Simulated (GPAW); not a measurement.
Records of electronic-structure calculations.

### Screening of a field by 1T-PdTe2 monolayer

The cell holds 3 atoms: 2 Te and 1 Pd. Its edges and angles: a = 4.018 Å, b = 4.018 Å, c = 18.761 Å, α = 90.0°, β = 90.0°, γ = 120.0°. Vacuum lies along c.

```xyz
3
Lattice="4.0176 0.0000 0.0000 -2.0088 3.4794 0.0000 0.0000 0.0000 18.7607" Properties=species:S:1:pos:R:3
Te    2.0088    1.1598    8.0000
Pd    0.0000    0.0000    9.3804
Te    0.0000    2.3196   10.7607
```

- method: GPAW, PAW setups; slab in vacuum (and 2 further levels or steps)
- program: GPAW 26.7.0
- settings of one run: mode pw, cutoff 400 eV, PBE, k mesh (9, 9), fermi-dirac smearing, smearing width 0.05 eV, nbands 160, dipole on, probe 5.8 Å, vac 8 Å
- cost: 9 runs, 15 min in all on 1 thread of Intel Xeon 6975P-C (Granite Rapids), shared host (the runs of this entry)
- notes: The layer’s cell and atoms come from the relaxation; spin-orbit coupling and temperature are left out.
- work function, both faces: 4.53 eV
- dipole along the normal: -2.4e-4 e Å, near the numerical noise
- induced dipole per field: 0.428 e Å per V/Å
- out-of-plane polarisability per area, α/(ε0 A): 5.54 Å

The field induces 0.428 e Å per V/Å, a polarisable thickness α/(ε0 A) of 5.54 Å beside 2.76 Å between the outermost nuclei. A perfect conductor would give the distance between its two image planes; a dielectric of thickness t gives t(1 - 1/ε). The induced dipole is linear in the field over this range.

[Logs are printed without paths, hosts, clocks, repeated set-up lines and the standing remarks that a program may print on its own settings, such as how far it seeks lower states.]

[Hosts, paths, dates, database ids (printed as entryN), source tags and the programs' standing remarks are cut or masked in the printed files.]
